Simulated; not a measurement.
# Br on Ag(111), bridge start, 2x2 cell: photoemission fingerprints, part 2 of 3

What would XPS and UPS show for Br on Ag(111), bridge start, 2x2 cell?

DFT, PBE, plane-wave PAW, scalar-relativistic; PAW set soft_1 (the session's first sound run).

So far, work function, upper face (eV): step 2 (the clean face) 4.49; step 3 (relaxing the atoms) 5.36.

### 4. Bands by layer (continued)

Peaks of A(k,E) at the labelled points: for each region the eleven nearest the zero at most, each over 6 % of that point's highest, less those above the energy where the solved bands run out; weight and spread sum the levels within three half widths or 0.3 eV, so near peaks share levels. Peaks of the spectral function, the first 40 of 124 rows:

```
point  weight on  E (eV)  A (1/eV)  weight near the peak  rms spread of levels (eV)
    K      total    -4.8      10.1                 4.539                      0.149
    K      total   -4.46     10.12                 3.748                      0.105
    K      total   -4.38     11.73                 5.665                      0.149
    K      total   -4.14     13.92                 4.404                      0.133
    K      total   -3.68     9.411                 3.238                      0.084
    K      total    -3.6     13.95                 3.848                      0.128
    K      total   -3.36     5.312                 3.871                      0.204
    K      total      -3     13.37                 3.233                       0.08
    K      total   -2.62     2.329                  0.41                      0.093
    K        top   -3.36     2.574                 1.109                      0.163
    K        top    -3.1      1.23                 0.867                      0.171
    K        top      -3     1.779                  0.48                      0.112
    K        top   -2.62     1.665                 0.317                      0.082
    K        top   -2.12     0.743                 0.246                      0.102
    K        top    -1.9     0.958                 0.309                       0.18
    K        top   -1.62     0.442                 0.207                      0.138
    K        top   -0.54     0.579                 0.097                      0.013
    K        top   -0.04     0.403                 0.061                          0
    K        top     2.1     0.408                 0.064                          0
    K     middle   -5.02     3.786                 1.387                      0.112
    K     middle   -4.88     4.252                 1.338                      0.101
    K     middle   -4.46     2.114                 0.737                      0.141
    K     middle   -4.42      2.14                 0.646                      0.095
    K     middle   -4.32     1.574                 0.639                      0.091
    K     middle    -3.7     3.766                 1.042                      0.068
    K     middle    -3.6     3.883                   1.2                      0.118
    K     middle   -3.36     1.278                 0.816                      0.178
    K     middle      -3      5.36                 0.991                      0.059
    K     bottom   -5.02     6.788                 2.084                      0.119
    K     bottom    -4.8     6.379                 2.205                      0.149
    K     bottom   -4.48     3.783                 1.064                      0.092
    K     bottom    -4.4     3.558                 3.001                      0.152
    K     bottom   -4.14     12.32                 2.447                      0.094
    K     bottom   -3.68     4.512                 1.426                      0.052
    K     bottom    -3.6     6.783                  1.55                      0.091
    K     bottom    -3.1     5.518                 1.885                      0.101
    K     bottom      -3     6.227                 1.761                      0.075
    Γ      total    -4.4     20.22                 9.875                       0.11
    Γ      total    -4.3     17.05                 9.838                       0.11
    Γ      total   -3.62     15.81                 4.725                        0.1
```

The DOS has structure finer than the step of the table below, so its rows give means over 0.5 eV, whole bins alone (the curve runs from -16.7 to 5.08 eV). Peaks (eV: height): total -5.53: 50.1, -4.42: 69.1; Ag 4d -4.42: 65.9, -3.02: 57.1; Ag 5s -5.53: 6.12, -0.23: 4.64, 0.57: 4.53, 4.78: 3.53; Br 4p -2.12: 4.50; Ag 5p* 2.67: 3.38, 3.77: 4.29, 4.28: 5.16, 4.78: 5.93.

* holds the states left over by the projection beside any projected weight of its own. DOS against E, zero at the Fermi level; means over each step; values in states/eV/cell:

```
E (eV)   total    Ag 4d   Ag 5s    Br 4p   Ag 5p*    Br 4s
 -15.5  7.2e-5        0       0        0        0   6.8e-5
 -15.0    2.15   0.0303  0.0894  0.00365   9.7e-4     2.02
 -14.5    1.85   0.0260  0.0768  0.00313   8.4e-4     1.74
 -14.0  7.3e-5        0       0        0        0   6.9e-5
 -13.5       0        0       0        0        0        0
 -13.0       0        0       0        0        0        0
 -12.5       0        0       0        0        0        0
 -12.0       0        0       0        0        0        0
 -11.5       0        0       0        0        0        0
 -11.0       0        0       0        0        0        0
 -10.5       0        0       0        0        0        0
 -10.0       0        0       0        0        0        0
  -9.5       0        0       0        0        0        0
  -9.0       0        0       0        0        0        0
  -8.5       0        0       0        0        0        0
  -8.0       0        0       0        0        0        0
  -7.5  0.0119   7.1e-5  0.0116   5.7e-5   8.4e-5   4.6e-5
  -7.0   0.745  0.00686   0.725  0.00383  0.00627  0.00271
  -6.5    1.48   0.0905    1.35   0.0128   0.0166  0.00543
  -6.0    13.7     9.83    3.59    0.145   0.0718   0.0263
  -5.5    45.0     39.1    5.28    0.360    0.233   0.0337
  -5.0    42.7     39.9    1.95    0.569    0.313   0.0262
  -4.5    58.4     55.5    1.54    0.939    0.346   0.0174
  -4.0    54.5     51.3    1.89    0.917    0.420   0.0133
  -3.5    56.9     54.3    1.31    0.953    0.302  0.00724
  -3.0    53.3     50.9    1.43    0.777    0.163  0.00479
  -2.5    11.8     8.31    1.57     1.81    0.112  0.00188
  -2.0    8.23     3.10    1.88     3.03    0.229  0.00177
  -1.5    3.98     1.35    1.88    0.545    0.205  0.00330
  -1.0    4.15    0.975    2.39    0.447    0.335  0.00455
  -0.5    4.17    0.788    2.58    0.264    0.524  0.00647
   0.0    4.72    0.756    2.68    0.213     1.07  0.00925
   0.5    5.34    0.602    3.11    0.152     1.48  0.00480
   1.0    4.72    0.410    2.45    0.180     1.67   0.0125
   1.5    4.77    0.365    2.14   0.0616     2.20  0.00472
   2.0    6.06    0.340    2.57    0.129     3.01  0.00973
   2.5    5.22    0.264    1.86   0.0772     3.01  0.00574
   3.0    4.02    0.134    1.19   0.0762     2.61  0.00776
   3.5    4.06    0.128    1.04   0.0371     2.85  0.00321
   4.0    5.82    0.230    2.09   0.0346     3.46  0.00246
   4.5    6.78    0.183    2.38   0.0380     4.17  0.00297
```

This run's widths, added to any smearing of the DOS itself: Gaussian 0.6 eV, Lorentzian 0.2 eV plus 0.08 an eV of depth. Intensity against binding energy, zero at the Fermi level; values in % of the maximum within 13 eV:

```
binding energy (eV)  21.2 eV  60 eV  600 eV  1486.7 eV  8047.8 eV
               -1.0     1.67   1.20    1.24       1.26       1.69
               -0.5     2.64   1.64    1.74       1.81       3.12
                0.0     6.63   3.00    3.44       3.77       10.4
                0.5     11.0   4.35    5.00       5.49       15.2
                1.0     15.8   5.80    6.47       6.92       15.5
                1.5     27.8   9.33    10.1       10.6       19.1
                2.0     56.0   18.0    18.9       19.5       28.5
                2.5     68.3   39.6    41.2       41.7       47.4
                3.0     88.2   79.9    82.2       82.6       83.7
                3.5     99.7   98.0    99.1       99.2       98.7
                4.0     99.5  100.0   100.0      100.0      100.0
                4.5     93.4   95.1    94.8       94.6       95.2
                5.0     76.1   78.9    79.0       79.0       82.7
                5.5     57.2   60.2    61.0       61.2       69.4
                6.0     30.8   32.2    32.9       33.1       41.4
                6.5     12.6   12.8    13.2       13.4       18.8
                7.0     6.12   6.16    6.33       6.45       9.49
                7.5     3.73   3.73    3.82       3.88       5.32
                8.0     2.57   2.56    2.61       2.64       3.41
                8.5     1.91   1.89    1.93       1.95       2.48
                9.0     1.48   1.46    1.49       1.51       1.95
                9.5     1.19   1.17    1.20       1.21       1.63
               10.0    0.974  0.961   0.988       1.01       1.43
               10.5    0.816  0.807   0.835      0.857       1.33
               11.0    0.694  0.692   0.723      0.749       1.30
               11.5        -  0.604   0.642      0.674       1.36
               12.0        -  0.540   0.587      0.631       1.54
               12.5        -  0.497   0.563      0.625       1.92
               13.0        -  0.480   0.581      0.679       2.70
               13.5        -  0.509   0.684      0.856       4.40
               14.0        -  0.626   0.960       1.29       8.11
               14.5        -  0.809    1.37       1.93       13.3
               15.0        -  0.789    1.35       1.92       13.5
               15.5        -  0.555   0.897       1.24       8.23
               16.0        -  0.379   0.557      0.734       4.36
               16.5        -  0.288   0.389      0.489       2.53
```

Maxima picked by a test of local sharpness, so broad peaks and shoulders can be missing; peaks within 0.45 eV of a curve's cut are left out. Valence peaks, by row:

```
photon energy (eV)  binding energy (eV)  height (% of the maximum within 13 eV)  main shell  its share (%)
              21.2                  3.6                                     100       Ag 4d          80.94
                60                 4.05                                     100       Ag 4d          99.77
               600                    4                                     100       Ag 4d           98.7
              1487                  3.9                                     100       Ag 4d          98.16
              8048                14.75                                   14.49       Br 4s          96.67
              8048                    4                                     100       Ag 4d          89.79
```

The planar mean, electrostatic potential oscillates, so the rows of the table below give means over windows of 2.42 Å about each position, cut where the curve ends. Its maxima inside the range that stand out by 2 % of the span (Å: eV): 8.8: 1.03, 11.0: 0.995, 13.5: 0.964, 16.0: 2.10, 23.0: 5.36. Its minima: 7.4: -9.57, 9.8: -9.68, 12.3: -9.66, 14.7: -9.69, 16.8: -0.155.

From the Fermi level. Table of planar mean, electrostatic potential by z; means over each step:

```
z (Å)  planar mean, electrostatic potential (eV)
 1.21                                       4.59
 3.63                                       4.46
 6.05                                      0.925
 8.47                                      -5.16
10.89                                      -5.30
13.31                                      -5.34
15.73                                      -2.53
18.15                                       4.16
20.57                                       5.36
22.99                                       5.28
```

Shapes are the site's partial DOS without matrix elements, which overweights lines from ligand s bands. Intensity against emission energy less the core level's binding energy, zero at the Fermi level; read off at these points; values in % of the unpolarised maximum:

```
emission energy less the core level's binding energy (eV)  Br K-beta valence  Br K-beta valence, E along x  Br K-beta valence, E along y  Br K-beta valence, E along z  Br L3-N1  Ag L-beta2
                                                    -16.0               1.67                          1.60                          1.60                          1.82      46.5        1.81
                                                    -15.0               1.98                          1.87                          1.87                          2.19      95.8        2.16
                                                    -14.0               2.34                          2.23                          2.22                          2.58      70.0        2.62
                                                    -13.0               2.81                          2.69                          2.69                          3.06      29.9        3.24
                                                    -12.0               3.47                          3.32                          3.31                          3.79      14.7        4.13
                                                    -11.0               4.42                          4.19                          4.19                          4.89      8.53        5.43
                                                    -10.0               5.85                          5.47                          5.47                          6.60      5.57        7.47
                                                     -9.0               8.13                          7.45                          7.45                          9.48      4.00        10.9
                                                     -8.0               12.1                          10.8                          10.8                          14.7      3.22        17.3
                                                     -7.0               19.6                          16.8                          16.8                          25.1      3.26        30.5
                                                     -6.0               33.6                          28.7                          28.6                          43.6      4.46        56.5
                                                     -5.0               54.1                          49.8                          49.7                          62.9      4.60        86.9
                                                     -4.0               74.7                          76.1                          76.1                          71.8      3.32       100.0
                                                     -3.0               93.1                           102                           102                          75.3      2.16        83.0
                                                     -2.5               99.5                           111                           111                          76.3      1.76        65.5
                                                     -2.3               99.9                           112                           112                          76.0      1.66        58.3
                                                     -2.0               96.8                           108                           108                          74.1      1.56        48.5
                                                     -1.0               65.8                          69.9                          70.0                          57.3      1.53        26.5
                                                      0.0               37.4                          38.1                          38.1                          35.9      1.34        15.7
                                                      1.0               20.7                          21.1                          21.1                          19.8     0.751        9.99
```

The spectra weight each projected shell by its atomic cross section (Dirac–Hartree–Slater) and angular factor, for linear light with the analyser at 0° from the polarisation. Broadening, on top of any smearing of the DOS itself: a Gaussian of 0.6 eV and a Lorentzian of 0.2 eV plus 0.08 times the binding energy (full widths), Fermi edge at 20 K. Each atom is damped by exp[−depth/(λ cos θ)], θ = 30° from the normal, λ from the universal curve. Curves are cut 10 eV under the photon energy, above any shell that the free atom's threshold puts out of reach, or at the lower edge of the window: 11.2 eV at 21.2 eV, 16.8 eV at 60 eV, 16.8 eV at 600 eV, 16.8 eV at 1486.7 eV and 16.8 eV at 8047.8 eV. A star in tables and legends marks shells that hold the states left over by the projection (0.9 % of the filled ones), a stand-in for orbitals that the files don't project on. Dipole terms alone, which is rough above 3 keV; no background, satellites or final-state effects.

How the area divides among the shells (%):

```
shell  21.2 eV  60 eV  600 eV  1486.7 eV  8047.8 eV
Br 4s      0.0    0.4     0.8        1.2        8.3
Br 4p     29.6    0.3     1.7        2.1        4.1
Ag 5s      0.1    0.2     0.9        1.6       15.4
Ag 4d     70.1   99.1    96.5       95.0       72.0
```

Regions along c: top from 13.7 to 20.8 Å, middle from 10.5 to 13.7 Å, bottom from 3.5 to 10.5 Å.

The largest force component on a free atom is 0.014 eV/Å, so the atoms are at rest for these settings too. At the Fermi level the DOS is 4.54 states/eV a cell.

### 5. With spin–orbit coupling

This step: DFT, PBE, plane-wave PAW, with spin-orbit coupling; PAW set soft_1.

Spin–orbit coupling splits and shifts levels of heavy atoms, so the bands are solved again with spinors.

input.yaml

```yaml
crystal:
  lattice:
    - [5.8689862838, 0.0, 0.0]
    - [2.9344931419, 5.0826912163, 0.0]
    - [0.0, 0.0, 24.2380108514]
  atoms:
    - { symbol: Br, position: [0.1680092545, 0.1638397868, 0.6937300661] }
    - { symbol: Ag, position: [-0.0009092035, -0.00649237, 0.6047199888] }
    - { symbol: Ag, position: [0.5072940193, -0.0065045181, 0.6047093265] }
    - { symbol: Ag, position: [-0.0010532193, 0.5020011157, 0.6043857964] }
    - { symbol: Ag, position: [0.5019846446, 0.4959189669, 0.6002669733] }
    - { symbol: Ag, position: [0.8366426536, 0.3299166181, 0.505393159] }
    - { symbol: Ag, position: [0.3333681196, 0.3299196003, 0.50539473] }
    - { symbol: Ag, position: [0.8342658916, 0.8314066265, 0.5081637449] }
    - { symbol: Ag, position: [0.3333660111, 0.8331926767, 0.5054924238] }
    - { symbol: Ag, position: [0.166666667, 0.166666667, 0.408284478] }
    - { symbol: Ag, position: [0.666666667, 0.166666667, 0.408284478] }
    - { symbol: Ag, position: [0.166666667, 0.666666667, 0.408284478] }
    - { symbol: Ag, position: [0.666666667, 0.666666667, 0.408284478] }
    - { symbol: Ag, position: [0.0, 0.0, 0.309431333] }
    - { symbol: Ag, position: [0.5, 0.0, 0.309431333] }
    - { symbol: Ag, position: [0.0, 0.5, 0.309431333] }
    - { symbol: Ag, position: [0.5, 0.5, 0.309431333] }
kpoints:
  mp_grid: { grid: [6, 6, 1] }
  band_path:
    path:
      - [0.6666666666667, 0.3333333333333, 0.0]
      - [0.0, 0.0, 0.0]
      - [0.5, 0.0, 0.0]
      - [0.6666666666667, 0.3333333333333, 0.0]
    npoints: 20
scf:
  occupations: { method: fermi_dirac, width: 0.05 }
  n_extra_bands: 40
hamiltonian:
  xc: pbe
  pseudopotentials: { kind: paw_fr, paw: { folder: soft_1 } }
output:
  forces: true
  write_potential: true
  volumetric_format: []
  fatbands: true
efield:
  axis: 3
  dipole_correction: true
magnetization:
  noncollinear: true
  spin_orbit: true
```

Launch:

```
> dft run input.yaml --threads 8 --pin off --max-ram 40960MiB --backend cuda --events-out ev --progress --plain --runs-dir out
```

Run time: 28 s. Hardware: 1 × NVIDIA GB200 with 8 threads of Arm Neoverse V2, shared host; peak memory 16 GiB; 2.7 min of CPU time.

Numbers from this step:

* free energy: -124269.5130 eV
* energy at zero smearing: -124269.4924 eV
* smearing term TS: 0.04108 eV
* Fermi energy: 3.811 eV
* work function, upper face: 5.352 eV
* work function, lower face: 4.477 eV

The electronic bands at the labelled points (eV, zero at the Fermi level; # counts the bands kept):

```
  point    #91    #92    #93    #94    #95    #96   #97   #98
      K  -0.56  -0.54  -0.53  -0.50  -0.04  -0.03  1.60  1.62
halfway  -0.73  -0.69   0.27   0.27   0.62   0.63  0.92  0.96
      Γ   0.23   0.23   0.69   0.69   0.93   0.93  0.93  0.93
halfway  -0.17  -0.17   0.11   0.11   0.45   0.46  0.58  0.59
      M  -0.30  -0.30  -0.24  -0.24   0.54   0.54  0.55  0.55
halfway  -0.85  -0.84  -0.47  -0.46   0.61   0.65  1.31  1.31
      K  -0.56  -0.54  -0.53  -0.50  -0.04  -0.03  1.60  1.62
```

Of the projections kept (adsorbate, layer 1, layer 2, layer 3, remaining atoms, not projected), the largest for each band there; the rest of the weight can lie on other orbitals:

```
point                   #91                 #92                   #93                 #94                   #95                   #96                   #97                   #98
    K  remaining atoms 0.30        layer 1 0.29  remaining atoms 0.29        layer 1 0.28          layer 1 0.24          layer 1 0.24          layer 2 0.27          layer 2 0.27
    Γ    not projected 0.82  not projected 0.82    not projected 0.76  not projected 0.76    not projected 0.47    not projected 0.47    not projected 0.48    not projected 0.48
    M          layer 3 0.35        layer 3 0.35          layer 3 0.38        layer 3 0.38  remaining atoms 0.31  remaining atoms 0.31  remaining atoms 0.29  remaining atoms 0.29
    K  remaining atoms 0.30        layer 1 0.29  remaining atoms 0.29        layer 1 0.28          layer 1 0.24          layer 1 0.24          layer 2 0.27          layer 2 0.27
```

The two runs compared:

```
                      quantity  this run  base run  difference
work function, upper face (eV)    5.3517    5.3613    -0.00960
work function, lower face (eV)     4.477    4.4722     0.00480
```

Of the bands kept, 10 cross the Fermi level on this path (spinor bands, one electron each).

(Continued in part 3 of 3.)

[Logs are printed without paths, hosts, clocks, repeated set-up lines and the standing remarks that a program may print on its own settings, such as how far it seeks lower states.]

[Hosts, paths, dates, database ids (printed as entryN), source tags and the programs' standing remarks are cut or masked in the printed files.]

[Maps of the electrostatic potential energy from the program leave out the sawtooth potential of an applied field or a dipole correction, so their vacuum need not be flat; work functions include it.]
